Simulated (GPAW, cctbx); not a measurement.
# (CdTe)1(HgTe)1: deformation density and structure factors from DFT

Question: by how much does bonding change the X-ray structure factors of (CdTe)1(HgTe)1, how firmly does DFT give the change, and what does a routine refinement make of it?

The cell is a (CdTe)1(HgTe)1 superlattice along [001] of the zinc-blende type, started at the mean lattice constant and relaxed freely, with no substrate. All numbers below are calculated.

## Step 1: Relax the structure

The density hangs on the geometry, so cell and atoms are relaxed first, with the symmetry held. The cutoff is set higher than for the density because stress converges slowly with plane waves.

Settings: GPAW 26.7.0, PBE, 570 eV, 5×5×4 k-points (along the axes of the calculation cell), Fermi–Dirac width 0.1 eV, BFGS to 0.03 eV/Å.

```text
cell
1.0
     4.698724561    0.000000000    0.000000000
     0.000000000    4.698724561    0.000000000
     0.000000000    0.000000000    6.645000000
Cd Te Hg
1 2 1
Direct
0.000000000 0.000000000 0.000000000
0.500000000 0.000000000 0.250000000
0.000000000 0.500000000 0.750000000
0.500000000 0.500000000 0.500000000
```

```console
$ OMP_NUM_THREADS=1 mpirun -n 4 gpaw python run.py > gpaw.log
```

```text
BFGS:    0       -9.570256        0.105419
BFGS:    1       -9.570726        0.094229
BFGS:    2       -9.572964        0.022923
cell  4.6887 4.6887 6.6256  90.00 90.00 90.00
volume 145.657 A^3, largest force 0.009 eV/A, largest stress 0.10 GPa
```

After 2 steps the volume has changed by -0.7 % and the energy by -0.003 eV; the largest stress left is 0.10 GPa. It took 68 s on 4 cores of Arm Neoverse N1 (shared host), peak memory 0.97 GiB.

Relaxed structure: P-4m2 (no. 115), a = 4.6887 Å, b = 4.6887 Å, c = 6.6256 Å, α = 90.00°, β = 90.00°, γ = 90.00°.

| atom | mult. | x | y | z |
| --- | --- | --- | --- | --- |
| Hg1 | 1 | 1/2 | 1/2 | 1/2 |
| Te1 | 2 | 1/2 | 0 | 0.2477 |
| Cd1 | 1 | 0 | 0 | 0 |

## Step 2: The all-electron density

X-rays see the whole electron density, so the PAW density is rebuilt with its core regions. Subtracting spherical free atoms from the same code cancels the cores and leaves the deformation density Δρ, the part due to bonding.

Settings: PBE, 450 eV, 6×6×4 k-points (along the axes of the calculation cell), Fermi–Dirac width 0.1 eV; primitive cell of 4 atoms.

```console
$ OMP_NUM_THREADS=1 mpirun -n 4 gpaw python run.py > gpaw.log
```

```text
|iter:   1|       0s |   -9.851026 | -0.26 |       |
|iter:   2|       2s |   -9.768656 | -2.10 | -1.35 |
|iter:   3|       5s |   -9.510912 | -1.66 | -1.39 |
...
|iter:   8|      17s |   -9.527550c| -5.54 | -3.78 |
|iter:   9|      19s |   -9.527551c| -6.75 | -4.69c|
|iter:  10|      21s |   -9.527551c| -7.68c| -4.92c|
```

```text
grid (48, 48, 70)  electrons 232.000  moved by bonding 0.758 e
deformation density beyond 0.5 A of the nuclei: max 0.100, min -0.064 e/A^3
atom        x       y       z   Voronoi charge  moment
Hg1    0.5000  0.5000  0.5000      0.187       0.00
Te2    0.5000  0.0000  0.2477     -0.199       0.00
Te3    0.0000  0.5000  0.7523     -0.199       0.00
Cd4    0.0000  0.0000  0.0000      0.212       0.00
mean inner potential of superposed free atoms 13.706 V
total magnetic moment 0.000 muB
```

Deformation density in a plane through the shortest contact of the Te atom at the origin, in 0.01 e/Å³ (clipped at ±99); x from -1.6 to 4.5 Å, y from 2.4 down to -2.4 Å:

```text
 -3   .   .  -2  -3  -2  -1   0   0   0   0   0   0   0   0   0
 -6  -4  -4  -5  -1   0   0   0   0   0   0   0   0   0   0   0
 -2  -2   0   3   3   2   0   0   0  -1  -1  -1  -1   0   0   0
  0   2   6   7   5   2   1   1   0  -1  -2  -2  -2  -1   0   0
  0   2   4   4   1   0   1   3   1  -2  -5  -4  -6  -3  -1  -1
  0   0   0  -2   .  -2   2   5   3  -5   0   .   0  -5  -2  -1
 -1  -1  -1   .   .   .   3   7   3  -6   .   .   .  -4  -2  -1
  0  -1  -1  -2   .  -1   3   6   3  -5   0   .   3  -5  -2  -1
  0   0   0  -1  -1  -1   1   3   1  -2  -6  -6  -6  -1   0   0
  0   0   1   0  -1  -1   0   1   0  -1  -1   1   4   5   3   1
  0   0   0   0   0   0   0   0   0   0   1   4   7   6   3   1
  0   0   0   0   0   0   0   0   0   0   1   2   3   0  -2   0
  0   0   0   0   0   0   0   0   0   0   0   0  -1   .   .  -2
```

Atoms in or within 0.15 Å of the plane: Te (0.0, 0.0), Cd (2.9, 0.0) Å. Dots mark points within about 0.45 Å of a nucleus; large values next to them are atomic features.

Te gains most (-0.20 e) and Cd loses most (+0.21 e), as electronegativity suggests. Such charges fall far short of formal ones, since overlapping free atoms already put density on their neighbours. Along the shortest contact from the Te atom at the map's origin, Te–Cd at 2.86 Å, Δρ is +0.06 e/Å³ at the midpoint; the highest value on the line, +0.10, lies at the edge of the range, 0.5 Å from Cd, and is an atomic rather than a bond feature: a modest build-up. At the midpoints of other shortest contacts it is +0.05 (Hg–Te, 2.88 Å) e/Å³. Point values carry grid noise of about 0.01 e/Å³. The run needed 10 iterations, 31 s.

## Step 3: Structure factors

The Fourier components of Δρ, added to those of the free atoms, give the static X-ray structure factors; the Mott–Bethe relation turns them into the Fourier components V of the potential that fast electrons feel.

```text
static structure factors of the conventional cell: F in electrons, V (Mott-Bethe) in volts
   h  k  l      d  |F| table  |F| free   |F| DFT   change   |V| free  |V| DFT  change %
   0  0  1  6.6256    30.171    30.116    30.109   -0.007     0.544    0.554      1.9
   1  0  0  4.6887    31.149    31.084    31.071   -0.013     0.634    0.643      1.4
   1  0  1  3.8273   148.882   148.916   148.927    0.011     7.439    7.419     -0.3
   1  1  0  3.3154    24.416    24.344    24.055   -0.289     0.119    0.019    -84.1
   0  0  2  3.3128    24.451    24.380    24.093   -0.287     0.116    0.017    -85.0
   1  1  1  2.9649    31.097    31.105    31.106    0.001     0.660    0.659     -0.0
   1  0  2  2.7056    29.572    29.596    29.599    0.003     0.590    0.589     -0.3
   2  0  0  2.3443   186.733   186.716   186.546   -0.170     7.832    7.861      0.4
   1  1  2  2.3434   186.677   186.660   186.493   -0.167     7.828    7.857      0.4
   2  0  1  2.2101    27.378    27.407    27.403   -0.003     0.477    0.478      0.1
   0  0  3  2.2085    31.963    31.994    31.992   -0.003     0.687    0.687      0.1
   2  1  0  2.0969    28.256    28.278    28.301    0.023     0.515    0.512     -0.6
   2  1  1  1.9991   126.448   126.388   126.219   -0.168     4.863    4.885      0.4
   1  0  3  1.9980   126.384   126.323   126.158   -0.166     4.859    4.880      0.4
```

The largest X-ray change is -0.29 e on 110, 1.2 % of |F|. For electrons V goes as (Z − F)/g², so a change of F counts against Z − F, which is small at low angle and wherever the atoms' terms cancel: |V| of 002 moves by -85.0 % (0.12 to 0.02 V) against -1.2 % in |F|. These compare absolute values; so weak a component may also change sign. The last three rows still change by up to 0.17 e; the table stops while the angles are still low. The tabulated Hartree–Fock atoms differ from the free DFT atoms by up to 0.07 e, so the choice of reference atom matters too.

## Step 4: Convergence

Cheaper settings are set against the first, tightest run to find what the result needs. Some rows differ from it in more than one setting, so each label gives them all, and single effects show between rows that share the rest.

```
         run  ΔF 110 (e)  ΔF 002 (e)  ΔF 200 (e)  q(Te) (e)  moved (e)  time
450 eV 6×6×4      -0.289      -0.287      -0.170     -0.199      0.758  31 s
250 eV 5×5×4      -0.296      -0.295      -0.195     -0.191      0.754  16 s
350 eV 5×5×4      -0.291      -0.290      -0.178     -0.198      0.747  21 s
```

Within 0.01 e of the base on all three: 350 eV 5×5×4. The largest error, 0.025 e, comes with 250 eV 5×5×4. Times are from shared hosts.

## Step 5: What a spherical-atom refinement makes of it

Routine crystallography fits spherical atoms. To see the bias, intensities are simulated from tabulated atoms plus the DFT change ΔF, so that bonding alone can misfit (6704 reflections of the full sphere, merged to the counts below, to 0.45 Å, 1.5 % proportional noise plus counting noise, assumed isotropic U as listed, Δρ smeared by the mean U) and refined with cctbx over different ranges.

```csv
range,data,R1,GooF,U Hg1 (true 0.0041),U Te1 (true 0.0049),U Cd1 (true 0.0051),largest shift (Å),"Δρ max, min (e/Å³)"
all data,966,0.0051,1.03,0.0041,0.0049,0.0051,0.0000,"0.48, -0.46"
"low resolution, d > 0.84",169,0.0040,1.02,0.0042,0.0050,0.0052,0.0000,"0.23, -0.17"
"high order, d < 0.75",736,0.0057,1.04,0.0041,0.0049,0.0051,0.0001,"0.41, -0.38"
"occupancies free, d > 0.7",278,0.0040,0.99,0.0042,0.0050,0.0052,0.0000,"0.21, -0.21"
```

With all data GooF is 1.03, so at this noise the bonding hardly shows; the top residual peak lies 2.86 Å from Te and 2.86 Å from Te. No U is off by more than 3 s.u. at low resolution. With Hg1 held at 1 and the scale free, the other occupancies refine to Te1 1.001(0.001) and Cd1 1.001(0.001), within three s.u. of full.

## Step 6: Answer

Bonding moves 0.76 e in the primitive cell of (CdTe)1(HgTe)1 and changes the structure factors of the conventional cell in the table above by at most 0.29 e (110, 1.2 %). The shortest bond, Te–Cd, has Δρ = +0.06 e/Å³ at its midpoint. Within 0.01 e of the base on all three: 350 eV 5×5×4. The largest error, 0.025 e, comes with 250 eV 5×5×4. With all data GooF is 1.03, so at this noise the bonding hardly shows. Limits: static density, frozen cores, no spin–orbit coupling.

[Outputs are excerpts: Python notices, other lines and further rows are left out; steps that failed or that the build refused (PBEsol, TPSS) are not shown.]

[Logs are printed without paths, hosts, clocks, repeated set-up lines and the standing remarks that a program may print on its own settings, such as how far it seeks lower states.]
